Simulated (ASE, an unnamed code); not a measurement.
## 1/2<111> screw dislocation dipole in Li (180 atoms): a reference run and its variants

The cell holds 180 atoms: 180 Li. Cell: a = 51.586 Å, b = 24.866 Å, c = 3.040 Å, α = 93.5°, β = 90.0°, γ = 90.0°. It derives from Li (bcc). Bcc Li (a = 3.51 Å), x, y, z along [11-2], [-110], [111], 6 x 5 x 1 period; two opposite 1/2<111> screw dislocations along z, half a cell apart on one glide plane, laid by the isotropic elastic field summed over images, cell tilted by half the Burgers vector; not relaxed, displaced by a Gaussian of 0.02 Å.

Geometry: as built.

Reference run: Kohn-Sham DFT, PBE, PAW (set soft_2), plane waves (unnamed code), cutoff 420 eV, k-mesh 1×1×7, fermi-dirac smearing of 0.1 eV.

| Property | Result |
| --- | --- |
| r.m.s. force component | 0.02651 eV/Å |
| pressure | -0.8108 GPa |
| spacing of highest filled and lowest empty level | 0.0088 eV |
| SCF cycles | 7 |
| time | 4.9 min on 8 threads of AMD EPYC 7R13 (Zen 3), shared host |

In doubt: too few empty bands were carried (in some of the runs), so the values of those runs are not to be relied on.

Q: Estimate how much each variant changes the results, and its time and memory.
- dispersion D3(BJ)
- support functions low
- cutoff 350 eV
- support functions high

Differences are against the plane-wave reference (Kohn-Sham DFT, PBE, PAW (set soft_2), plane waves), whose r.m.s. force component is 0.0265 eV/Å. Energies are set beside the reference only for runs with its functional, potentials and electron count. The program adds a Pulay correction for the finite basis to its stress, so pressure follows the cutoff otherwise than in a code without one. Times are for 8 threads of AMD EPYC 7R13 (Zen 3), shared host. The reference's time includes the DOS and grids, which some other runs skip.

```
                   run  Δ force, r.m.s. (meV/Å)  Δ energy (meV/atom)  Δ pressure (GPa)  cycles     time  host memory (GiB)
             reference                        -                    -                 -       7  4.9 min                 10
     dispersion D3(BJ)                    0.349                    -             -1.15       7  4.7 min                 10
 support functions low                     1.44               -0.072           -6.0e-4       9     85 s                4.1
         cutoff 350 eV                     0.01                0.162           -3.0e-4       8  3.7 min               10.0
support functions high                    0.096               -0.274           -0.0038      15  3.7 min                8.0
```

The change to dispersion D3(BJ) moves the forces by 0.35 meV/Å r.m.s. Among numerical settings the force difference runs from 0.01 meV/Å (cutoff 350 eV) to 1.4 meV/Å (support functions low). Differences between support functions and plane waves include what basis error the plane-wave run still has. The cell is under 6 Å thick along one periodic direction, so every atom has periodic images of itself close by, which move with it and show among its neighbours and in g(r).

[Logs are printed without paths, hosts, clocks, repeated set-up lines and the standing remarks that a program may print on its own settings, such as how far it seeks lower states.]

[Hosts, paths, dates, database ids (printed as entryN), source tags and the programs' standing remarks are cut or masked in the printed files.]
